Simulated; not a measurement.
# 2H-LaBr2 bilayer (AA) in a perpendicular field, part 2 of 4

Aim: how the 2H-LaBr2 bilayer (AA) screens a field along its normal, and what the field does to its bands. A positive field points along +c.

Plane-wave DFT, PBE-D3(BJ), built-in PAW.

So far. Step 2 (Relaxation): The lattice constant a goes from 4.191 to 4.078 Å.

## (3) Single point, field 0

A sawtooth potential applies the field, turning back in the middle of the vacuum. With the dipole correction the typed value is the field outside the slab. The induced dipole is small, so the SCF threshold is tight.

The cell differs from the one that the last finished run ended in (c 53.993 → 29.434 Å).

Input file input.yaml:

```yaml
crystal:
  lattice:
    - [4.0775515859, 0.0, 0.0]
    - [-2.0387757929, 3.5312632586, 0.0]
    - [0.0, 0.0, 29.4337909426]
  atoms:
    - { symbol: Br, position: [0.3333333333, 0.6666666667, 0.3057710105], spin: 0.02 }
    - { symbol: La, position: [0.0, 0.0, 0.371467398], spin: 0.35 }
    - { symbol: Br, position: [0.3333333333, 0.6666666667, 0.4369482435], spin: 0.02 }
    - { symbol: Br, position: [0.3333333333, 0.6666666667, 0.563051746], spin: -0.02 }
    - { symbol: La, position: [0.0, 0.0, 0.628532596], spin: -0.35 }
    - { symbol: Br, position: [0.3333333333, 0.6666666667, 0.6942289895], spin: -0.02 }
magnetization:
  spin_polarized: true
kpoints:
  mp_grid: { grid: [12, 12, 1] }
  band_path:
    path: [[0, 0, 0], [0.5, 0, 0], [0.33333333, 0.33333333, 0], [0, 0, 0]]
    npoints: 16
hamiltonian:
  xc: pbe
  dispersion: d3bj
scf:
  occupations: { method: fermi_dirac, width: 0.02585 }
  convergence: { dr2_threshold: 1.0e-10 }
efield:
  axis: 3
  dipole_correction: true
  ramp_position: 0.97
  ramp_width: 0.06
  amplitude: 0
output:
  dos: { projected: true, e_range: [-6, 5] }
  bader: true
  write_potential: true
  write_density: true
  volumetric_format: npy
  elf: true
```

On the command line:

```sh
dft run input.yaml --threads 4 --pin off --max-ram 12288MiB --backend cpu --events-out ev --progress --plain --runs-dir out
```

Numbers of over 12 decimals in the logs are rounded to 6 here.

Log:

```text
La: projections on atomic orbitals take those of the free atom [Kr 4d10] 4f0 5s2 5p6 5d1 6s2, of charge +0.00 (hamiltonian.pseudopotentials.projection_atoms); the dataset's partial waves leave at most 1.9e-5 of an orbital's norm unspanned inside its sphere
[...]
Crystal: 6 atoms, lattice volume = 423.814 Å³
Basis set: ecut = 420 eV, 8247 PW (Γ)
Bands: 32, of which v1, the nominal top of the filled ones, is band 25 counted from 1 (24 counted from 0)
Symmetry: 6 space group operations
k-points: 19 of 144 (time reversal used)
[...]
Starting moments: Σ|m| = 0.78 μB on 6 of 6 sites
[...]
SCF iter   1: F=—  HF=-23643.815792 eV  |F-HF|=—  |Δ(HF+E_count)|=         —  Δρ=6.78e-3 (↑6.78e-3 ↓6.77e-3)  dr2=2.10e0  dr2_m=3.02e-2  M=0.001 μB ∫|m|=0.778 μB  β_m=0.30  ethr=3.10e-3  p=0.000 e·Å  D=3.38e-14 V/Å  ΔV_dip=-0.00 eV  dr2_dipole=8.46e-8  V_vac-E_F(+/−)=5.28/5.28 eV  ⟨swp⟩=8.1  Hψ=6016  notcnv=0
[...]
efield: sawtooth ramp at fractional position 0.9700 (set: `efield.ramp_position`, or a place that a band, a saddle search or an elastic batch's reference lends), width 0.0600; the density the first Hamiltonian is built on has a dipole p = 0.000 e·Å; the dipole correction subtracts the counter field D = 3.38e-14 V/Å, which shifts the + side's vacuum level by -0.00 eV against the − side's; the planar-averaged density in the ramp window peaks in size at 4.9e-8 e/Å³
[...]
SCF iter   2: F=—  HF=-23644.282026 eV  |F-HF|=—  |Δ(HF+E_count)|=   4.66e-1  Δρ=4.59e-3 (↑4.59e-3 ↓4.59e-3)  dr2=8.23e-1  dr2_m=2.38e-2  M=0.001 μB ∫|m|=1.234 μB  β_m=0.49  ethr=3.10e-3  p=-0.000 e·Å  D=-1.28e-5 V/Å  ΔV_dip=0.00 eV  dr2_dipole=1.32e-7  V_vac-E_F(+/−)=4.85/4.85 eV  ⟨swp⟩=3.9  Hψ=2395  notcnv=0  defer=12
density mixer auto → msr1: a metal under ldos (density of states about μ 1.01 of a free-electron gas's, 58 screened modes)
SCF iter   3: F=—  HF=-23645.010080 eV  |F-HF|=—  |Δ(HF+E_count)|=   7.28e-1  Δρ=3.05e-3 (↑3.05e-3 ↓3.05e-3)  dr2=1.21e-1  dr2_m=2.46e-2  M=0.000 μB ∫|m|=1.993 μB  β_m=0.75  ethr=1.65e-3  p=-0.000 e·Å  D=-2.22e-5 V/Å  ΔV_dip=0.00 eV  dr2_dipole=8.97e-9  V_vac-E_F(+/−)=4.17/4.17 eV  ⟨swp⟩=3.2  Hψ=2183  notcnv=0  defer=12
[...]
SCF iter  13: F=-23645.119813 eV  HF=-23645.119813 eV  |F-HF|=8.37e-11  |Δ(HF+E_count)|=  1.78e-10  Δρ=5.94e-8 (↑5.68e-8 ↓5.94e-8)  dr2=6.89e-11  dr2_m=8.86e-12  M=-0.000 μB ∫|m|=2.025 μB  ethr=1.00e-12  p=0.000 e·Å  D=1.07e-6 V/Å  ΔV_dip=-0.00 eV  dr2_dipole=1.39e-11  V_vac-E_F(+/−)=3.88/3.88 eV  ⟨swp⟩=9.1  Hψ=5653  notcnv=0
SCF 1 converged in 13 iterations: F = -23645.119813 eV  dr2 = 6.89e-11
[...]
NSCF: frozen V_eff on 49 k-points
efield: sawtooth ramp at fractional position 0.9700 (kept from the solve that this one continues, or follows in the run), width 0.0600; the density the first Hamiltonian is built on has a dipole p = 0.000 e·Å; the dipole correction subtracts the counter field D = 1.07e-6 V/Å, which shifts the + side's vacuum level by -0.00 eV against the − side's; the planar-averaged density in the ramp window peaks in size at 3.3e-9 e/Å³
SCF converged after 13 iterations
Magnetization: -0.0000 μB (25.0000 up, 25.0000 down)
Absolute magnetization: 2.0253 μB (∫|ρ↑−ρ↓|, with the PAW one-centre terms)
[...]
Per-site moments (μB) at R_I (Å): [(0.015867, 1.256692), (0.353629, 1.255032), (0.016231, 1.255032), (-0.016231, 1.255032), (-0.353630, 1.255032), (-0.015867, 1.256692)]
Free energy (F): -23645.119813 eV
[...]
Internal energy: -23645.119812 eV  (E = F + TS)
E sigma→0 (E₀):  -23645.119812 eV
Entropy (-TS):   -0.000001 eV (-0.000 meV/atom)
Fermi energy:    1.490096 eV
Dipole field:    D = -0.000002 V/Å  (p = -0.000006 e·Å, saw-weighted, corrected)
Work function:   Φ+ = 3.8776 eV   Φ− = 3.8775 eV
Levels:          The Fermi level and band energies are counted from a zero that moves with the ramp; work functions are not
[...]
--- Band table (eV; the first three rows and the last of 38) ---
  k-point 0 ↑: bands = [... 21 lower, -2.5587, -2.5587, -2.4228, 1.0684, 2.0774, 2.1693, 2.3544, 2.4330, ... 3 higher]
  k-point 1 ↑: bands = [... 21 lower, -2.5862, -2.5677, -2.3349, 1.0648, 2.1050, 2.1874, 2.3926, 2.4044, ... 3 higher]
  k-point 2 ↑: bands = [... 21 lower, -2.5831, -2.5732, -2.3098, 0.9805, 2.0366, 2.2444, 2.3597, 2.4325, ... 3 higher]
  k-point 18 ↓: bands = [... 21 lower, -2.9212, -2.8329, -2.6966, 1.2316, 2.1622, 2.2950, 2.3690, 2.4367, ... 3 higher]
--- Bader charges: 6 sites ---
  site symbol  charge [e]  shift [e]    m [muB]
     0     Br     -0.6890     0.0000     0.1003
     1     La      1.3781     0.0000     0.7952
     2     Br     -0.6891     0.0000     0.1006
     3     Br     -0.6891     0.0000    -0.1006
     4     La      1.3781     0.0000    -0.7952
     5     Br     -0.6890     0.0000    -0.1003
  estimated error of the sums over rays = 2.6e-4 e
```

It took 67 s on 4 threads of Intel Xeon Platinum 8259CL at 2.50GHz (Skylake/Cascade Lake), shared host; peak memory 1.2 GiB; 4.3 min of CPU time.

The column dr2 measures how far the density is from self-consistency, as an energy; F and HF (Harris–Foulkes) agree once it is small.

Numbers from this step:

| Item | Value |
| --- | --- |
| site moments | 0.01587, 0.3536, 0.01623, -0.01623, -0.3536, -0.01587 μB |
| dipole along the normal | -5.57e-6 e·Å |
| gap along the path | 0.5691 eV |
| ionisation energy, upper face | 4.136 eV |
| electron affinity, upper face | 3.567 eV |
| gap, the smaller of path and mesh | 0.5691 eV |

Running mean over a fixed 2.5 Å (it still follows the layers) of the planar mean; the ramp of the sawtooth is left out. Table of electron's electrostatic potential energy less the Fermi level by z:

z (Å), electron's electrostatic potential energy less the Fermi level (eV) and a bar from the least value:
```
        4       3.88 ##############################
        5       3.88 ##############################
        6       3.86 ##############################
        7       3.42 #############################
        8      -0.58 ###################
        9      -4.09 ##########
       10      -7.78 
       11      -7.31 #
       12      -7.59 #
       13      -3.64 ###########
       14      -0.01 ####################
       15       1.87 #########################
       16      -2.36 ##############
       17      -6.11 ####
       18      -7.81 
       19      -7.78 
       20      -6.08 ####
       21      -2.32 ##############
       22       2.17 ##########################
       23       3.80 ##############################
       24       3.87 ##############################
       25       3.88 ##############################
       26       3.88 ##############################
```

The density of states has structure finer than the step of the table below, so its rows give means over 0.25 eV, whole bins alone (the curve runs from -6 to 0.73 eV). Peaks (eV: height): total -5.200: 27.0, -5.060: 20.5, -4.760: 26.2, -4.650: 23.1, -4.510: 28.2, -4.150: 35.8, -4.070: 42.0; up -5.200: 13.5, -5.060: 10.2, -4.760: 13.1, -4.650: 11.5, -4.510: 14.1, -4.150: 17.9, -4.070: 21.0; down -5.200: 13.5, -5.060: 10.2, -4.760: 13.1, -4.650: 11.5, -4.510: 14.1, -4.150: 17.9, -4.070: 21.0.

Density of states against energy, zero at the Fermi level of the run, which the smearing sets inside the gap; means over each step; values in states/eV a cell:

```csv
energy (eV),total,up,down
-5.75,1.66,0.830,0.830
-5.50,9.49,4.74,4.74
-5.25,14.6,7.29,7.29
-5.00,10.9,5.46,5.46
-4.75,13.9,6.93,6.93
-4.50,13.4,6.69,6.69
-4.25,16.8,8.42,8.42
-4.00,14.5,7.24,7.25
-3.75,2.36,1.18,1.18
-3.50,0,0,0
-3.25,0,0,0
-3.00,0,0,0
-2.75,0,0,0
-2.50,0,0,0
-2.25,0,0,0
-2.00,0,0,0
-1.75,0,0,0
-1.50,0,0,0
-1.25,0,0,0
-1.00,0,0,0
-0.75,3.57,1.78,1.78
-0.50,4.14,2.07,2.07
-0.25,0.369,0.185,0.184
0.00,0,0,0
0.25,1.69,0.844,0.843
0.50,5.40,2.70,2.70
```

Projected DOS per atom over height of the atomic layer and energy from the Fermi level. Layers: Br La Br Br La Br from below.

Values in states/eV, 22 rows by 6 columns, each cell a mean:
```
0.05 2.02 0.05 0.05 2.02 0.05
0.06 1.37 0.06 0.06 1.37 0.06
0.00 0.00 0.00 0.00 0.00 0.00
0.03 0.57 0.03 0.03 0.57 0.03
0.12 2.28 0.12 0.12 2.28 0.12
0.00 0.00 0.00 0.00 0.00 0.00
0.00 0.00 0.00 0.00 0.00 0.00
0.00 0.00 0.00 0.00 0.00 0.00
0.00 0.00 0.00 0.00 0.00 0.00
0.00 0.00 0.00 0.00 0.00 0.00
0.00 0.00 0.00 0.00 0.00 0.00
0.00 0.00 0.00 0.00 0.00 0.00
0.00 0.00 0.00 0.00 0.00 0.00
0.00 0.00 0.00 0.00 0.00 0.00
0.37 0.04 0.46 0.46 0.04 0.37
3.45 0.54 3.42 3.42 0.54 3.44
3.32 0.62 3.20 3.20 0.62 3.32
3.36 0.96 2.95 2.95 0.96 3.36
2.72 0.83 2.05 2.05 0.83 2.72
2.49 1.21 2.93 2.93 1.21 2.49
1.16 0.78 1.77 1.77 0.78 1.16
0.09 0.07 0.16 0.16 0.07 0.09
```
Columns: height of the atomic layer (Å) from 9 to 20.4 (not evenly spaced); rows upwards: energy from the Fermi level (eV) from -5.96 to 0.7.

Projected DOS per atom, spin up over height of the atomic layer and energy from the Fermi level. Layers: Br La Br Br La Br from below.

Ten even steps from '0' (0.00 states/eV) to '9' (2.27 states/eV), each cell a mean:
```
020060
000060
000000
020000
090000
000000
000000
000000
000000
000000
000000
000000
000000
000000
000100
616818
717616
726627
614415
526625
324311
000000
```
Columns: height of the atomic layer (Å) from 9 to 20.4 (not evenly spaced); rows upwards: energy from the Fermi level (eV) from -5.96 to 0.7.

Projected DOS per atom, spin down over height of the atomic layer and energy from the Fermi level. Layers: Br La Br Br La Br from below.

Values in states/eV, 22 rows by 6 columns, each cell a mean:
```
0.04 1.55 0.04 0.01 0.47 0.01
0.06 1.37 0.06 0.00 0.01 0.00
0.00 0.00 0.00 0.00 0.00 0.00
0.00 0.00 0.00 0.03 0.57 0.03
0.00 0.00 0.00 0.12 2.27 0.12
0.00 0.00 0.00 0.00 0.00 0.00
0.00 0.00 0.00 0.00 0.00 0.00
0.00 0.00 0.00 0.00 0.00 0.00
0.00 0.00 0.00 0.00 0.00 0.00
0.00 0.00 0.00 0.00 0.00 0.00
0.00 0.00 0.00 0.00 0.00 0.00
0.00 0.00 0.00 0.00 0.00 0.00
0.00 0.00 0.00 0.00 0.00 0.00
0.00 0.00 0.00 0.00 0.00 0.00
0.21 0.02 0.26 0.20 0.02 0.16
1.92 0.30 1.90 1.52 0.24 1.52
1.56 0.29 1.50 1.71 0.33 1.76
1.75 0.48 1.49 1.47 0.48 1.61
1.35 0.41 1.07 0.98 0.43 1.37
1.31 0.63 1.56 1.37 0.58 1.18
0.42 0.27 0.71 1.06 0.51 0.74
0.02 0.01 0.05 0.11 0.06 0.08
```
Columns: height of the atomic layer (Å) from 9 to 20.4 (not evenly spaced); rows upwards: energy from the Fermi level (eV) from -5.96 to 0.7.

Deep bands are left out, so band numbers here count from the lowest band kept and differ from the log's. Electronic bands along the path, in eV, zero at the Fermi level of the run, which the smearing sets inside the gap; # counts the bands kept:

```csv
point,up #13,up #14,up #15,up #16,down #13,down #14,down #15,down #16
Γ,-0.42,0.59,0.68,0.86,-0.42,0.59,0.68,0.86
halfway,-0.64,0.42,0.78,0.85,-0.64,0.42,0.78,0.85
M,-0.66,0.31,0.83,0.85,-0.66,0.31,0.83,0.85
halfway,-0.50,0.51,0.79,0.88,-0.50,0.51,0.79,0.88
K,-0.26,0.67,0.80,0.88,-0.26,0.67,0.80,0.88
halfway,-0.65,0.42,0.78,0.85,-0.65,0.42,0.78,0.85
Γ,-0.42,0.59,0.68,0.86,-0.42,0.59,0.68,0.86
```

Spin density in the ca plane at fractional y = 0.667, with atoms of Br within 0.2 Å of it.

Values in units of 1e-2 e/Å³, 6 rows by 16 columns, each cell a mean:
```
 0.0  0.0  0.0  0.0  0.0  0.0  0.0  0.2  2.7  4.9  0.5  0.1  0.0  0.0 -0.1 -0.7
 0.0  0.0  0.0  0.0  0.0  0.0  0.0  0.2  2.5  4.3  0.5  0.1  0.0  0.0 -0.1 -0.7
 0.0  0.0  0.0  0.0  0.0  0.0  0.1  0.1  0.9  1.5  0.2  0.1  0.1 -0.1 -0.1 -0.3
 0.0  0.0  0.0  0.0  0.0  0.1  0.4  0.0  0.0  0.1  0.0  0.3  0.2 -0.2 -0.2  0.0
 0.0  0.0  0.0  0.0  0.0  0.1  0.3  0.0  0.1  0.3  0.0  0.2  0.1 -0.2 -0.2  0.0
 0.0  0.0  0.0  0.0  0.0  0.0  0.1  0.1  1.4  2.2  0.3  0.1  0.0 -0.1 -0.1 -0.4
```
Columns run along c (16.0 Å, from fractional 0.07 to 0.61 of the cell), rows up along a (4.1 Å). Atoms in or near the plane, at fractional coordinates: Br at (0.31, 0.33), Br at (0.44, 0.33), Br at (0.56, 0.33).

Electrostatic potential energy in the ca plane at fractional y = 0.667, with atoms of Br within 0.2 Å of it. With pseudopotentials it is smooth inside the atoms' cores, unlike the true potential.

Ten even steps from '0' (-71 eV) to '9' (5 eV), each cell a mean:
```
99999999999999999999999888899999999999999999
99999999999999999999999888889999999999999999
99999999999999999999999888899999999999999999
99999999999999999999999988899999999999999999
99999999999999999987789999999878999999987899
99999999999999999852258999997323799999842369
99999999999999999710027999985000589999500038
99999999999999999710027999984000489999500038
99999999999999999841158999997212799999731269
99999999999999999987789999999878999999987789
99999999999999999999999988999999999999999999
```
Columns run along c (16.0 Å, from fractional 0.07 to 0.61 of the cell; values clipped at the 3rd and 97th percentile), rows up along a (4.1 Å). Atoms in or near the plane, at fractional coordinates: Br at (0.31, 0.33), Br at (0.44, 0.33), Br at (0.56, 0.33).

ELF of down spins in the ca plane at fractional y = 0.667, with atoms of Br within 0.2 Å of it. It is the smooth field of the valence electrons, not physical close to the nuclei.

Ten even steps from '0' (0.00) to '9' (0.89), each cell a mean:
```
00000000000000000123210256311233200000122200
00000000000000000000000378510000000000000000
00000000000000000122210256410122100000122100
00000000000000013577752112114777631003677641
00000000000000146899996200148999972016899984
00000000000001258997798610379868983028986797
00000000000001368970169721588303994039940288
00000000000001369960069721588202994039930188
00000000000001358996699610489757983028985798
00000000000000247899997300158999972016999985
00000000000000024678863111114788741003678741
```
Columns run along c (16.0 Å, from fractional 0.07 to 0.61 of the cell), rows up along a (4.1 Å). Atoms in or near the plane, at fractional coordinates: Br at (0.31, 0.33), Br at (0.44, 0.33), Br at (0.56, 0.33).

The gap is 0.57 eV, with the valence edge 4.14 eV and the conduction edge 3.57 eV under the upper vacuum level. Spin-orbit coupling, left out in this run, matters for the bands of elements this heavy.

## (4) Single point, field 0.1 V/Å

input.yaml, as its differences from that of step 3:

```diff
@@ -28,8 +28,6 @@
   dipole_correction: true
-  ramp_position: 0.97
-  ramp_width: 0.06
-  amplitude: 0
+  ramp_position: 0.9626
+  ramp_width: 0.0747
+  amplitude: 0.1
 output:
-  dos: { projected: true, e_range: [-6, 5] }
-  bader: true
   write_potential: true
@@ -37,2 +35 @@
   volumetric_format: npy
-  elf: true
```

Log:

```text
[...]
Crystal: 6 atoms, lattice volume = 423.814 Å³
Basis set: ecut = 420 eV, 8247 PW (Γ)
Bands: 32, of which v1, the nominal top of the filled ones, is band 25 counted from 1 (24 counted from 0)
Symmetry: 6 space group operations
k-points: 19 of 144 (time reversal used)
[...]
Starting moments: Σ|m| = 0.78 μB on 6 of 6 sites
[...]
k-point 1 ↑: bands = [... 21 lower, -2.5374, -2.4576, -2.2907, 0.9610, 2.0523, 2.2377, 2.3003, 2.3056, ... 3 higher]
  k-point 2 ↑: bands = [... 21 lower, -2.6146, -2.4615, -2.2669, 0.8764, 2.1145, 2.1688, 2.2556, 2.3308, ... 3 higher]
  k-point 18 ↓: bands = [... 21 lower, -2.9761, -2.7764, -2.6822, 1.3354, 2.1908, 2.2654, 2.3331, 2.4166, ... 3 higher]
[key lines of the parts left out:]
SCF converged after 17 iterations
Magnetization: 0.0000 μB (25.0000 up, 25.0000 down)
Free energy (F): -23645.124067 eV
Fermi energy:    1.490068 eV
Dipole field:    D = 0.036375 V/Å  (p = 0.085195 e·Å, saw-weighted, corrected)
```

Run time: 52 s. Hardware: 4 threads; peak memory 1.2 GiB; 3.3 min of CPU time.

The dipole is 0.0852 e·Å, and the gap 0.362 eV.

## (5) Single point, field -0.1 V/Å

input.yaml, as its differences from that of step 4:

```diff
@@ -30,3 +30,3 @@
   ramp_width: 0.0747
-  amplitude: 0.1
+  amplitude: -0.1
 output:
```

Log:

```text
[...]
Crystal: 6 atoms, lattice volume = 423.814 Å³
Basis set: ecut = 420 eV, 8247 PW (Γ)
Bands: 32, of which v1, the nominal top of the filled ones, is band 25 counted from 1 (24 counted from 0)
Symmetry: 6 space group operations
k-points: 19 of 144 (time reversal used)
[...]
Starting moments: Σ|m| = 0.78 μB on 6 of 6 sites
[...]
k-point 1 ↑: bands = [... 21 lower, -2.5738, -2.5119, -2.3088, 1.1675, 2.0208, 2.2496, 2.3159, 2.5075, ... 3 higher]
  k-point 2 ↑: bands = [... 21 lower, -2.6040, -2.5334, -2.2861, 1.0840, 1.9342, 2.3085, 2.3827, 2.4629, ... 3 higher]
  k-point 18 ↓: bands = [... 21 lower, -3.0001, -2.7485, -2.6689, 1.1273, 2.0581, 2.2656, 2.3429, 2.3982, ... 3 higher]
[key lines of the parts left out:]
SCF converged after 17 iterations
Magnetization: -0.0000 μB (25.0000 up, 25.0000 down)
Free energy (F): -23645.124067 eV
Fermi energy:    1.489881 eV
Dipole field:    D = -0.036375 V/Å  (p = -0.085195 e·Å, saw-weighted, corrected)
```

Run time: 54 s. Hardware: 4 threads; peak memory 1.2 GiB; 3.4 min of CPU time.

The dipole is -0.0852 e·Å, and the gap 0.362 eV.

## (6) Atoms held, field 0.2 V/Å

input.yaml, as its differences from that of step 5:

```diff
@@ -30,3 +30,3 @@
   ramp_width: 0.0747
-  amplitude: -0.1
+  amplitude: 0.2
 output:
```

Log:

```text
[...]
Crystal: 6 atoms, lattice volume = 423.814 Å³
Basis set: ecut = 420 eV, 8247 PW (Γ)
Bands: 32, of which v1, the nominal top of the filled ones, is band 25 counted from 1 (24 counted from 0)
Symmetry: 6 space group operations
k-points: 19 of 144 (time reversal used)
[...]
Starting moments: Σ|m| = 0.78 μB on 6 of 6 sites
[...]
k-point 1 ↑: bands = [... 21 lower, -2.4729, -2.3469, -2.2207, 0.8732, 1.9683, 2.2125, 2.2137, 2.3149, ... 3 higher]
  k-point 2 ↑: bands = [... 21 lower, -2.5422, -2.3595, -2.1996, 0.7887, 2.0484, 2.1680, 2.2293, 2.2446, ... 3 higher]
  k-point 18 ↓: bands = [... 21 lower, -2.9807, -2.6883, -2.6389, 1.4216, 2.1029, 2.2442, 2.3312, 2.3519, ... 3 higher]
[key lines of the parts left out:]
SCF converged after 18 iterations
Magnetization: 0.0000 μB (25.0000 up, 25.0000 down)
Free energy (F): -23645.136936 eV
Fermi energy:    1.488216 eV
Dipole field:    D = 0.073946 V/Å  (p = 0.173194 e·Å, saw-weighted, corrected)
```

It took 56 s on 4 threads; peak memory 1.2 GiB; 3.5 min of CPU time.

The dipole is 0.173 e·Å, and the gap 0.187 eV.

## (7) Atoms held, field -0.2 V/Å

input.yaml, as its differences from that of step 6:

```diff
@@ -30,3 +30,3 @@
   ramp_width: 0.0747
-  amplitude: 0.2
+  amplitude: -0.2
 output:
```

Log:

```text
[...]
Crystal: 6 atoms, lattice volume = 423.814 Å³
Basis set: ecut = 420 eV, 8247 PW (Γ)
Bands: 32, of which v1, the nominal top of the filled ones, is band 25 counted from 1 (24 counted from 0)
Symmetry: 6 space group operations
k-points: 19 of 144 (time reversal used)
[...]
Starting moments: Σ|m| = 0.78 μB on 6 of 6 sites
[...]
k-point 1 ↑: bands = [... 21 lower, -2.5378, -2.4039, -2.2464, 1.2529, 1.9350, 2.1938, 2.3658, 2.4361, ... 3 higher]
  k-point 2 ↑: bands = [... 21 lower, -2.5824, -2.4289, -2.2265, 1.1701, 1.8460, 2.2437, 2.4031, 2.4315, ... 3 higher]
  k-point 18 ↓: bands = [... 21 lower, -2.9467, -2.6591, -2.6171, 1.0398, 1.9703, 2.1779, 2.2550, 2.3478, ... 3 higher]
[key lines of the parts left out:]
SCF converged after 19 iterations
Magnetization: -0.0000 μB (25.0000 up, 25.0000 down)
Free energy (F): -23645.136936 eV
Fermi energy:    1.487842 eV
Dipole field:    D = -0.073944 V/Å  (p = -0.173188 e·Å, saw-weighted, corrected)
```

Elapsed: 62 s, on 4 threads; peak memory 1.2 GiB; 3.8 min of CPU time.

The dipole is -0.173 e·Å, and the gap 0.187 eV.

(Part 2 of 4 ends here.)

[Logs are printed without paths, hosts, clocks, repeated set-up lines and the standing remarks that a program may print on its own settings, such as how far it seeks lower states.]

[Hosts, paths, dates, database ids (printed as entryN), source tags and the programs' standing remarks are cut or masked in the printed files.]

[Maps of the electrostatic potential energy from the program leave out the sawtooth potential of an applied field or a dipole correction, so their vacuum need not be flat; planar profiles and work functions include it.]
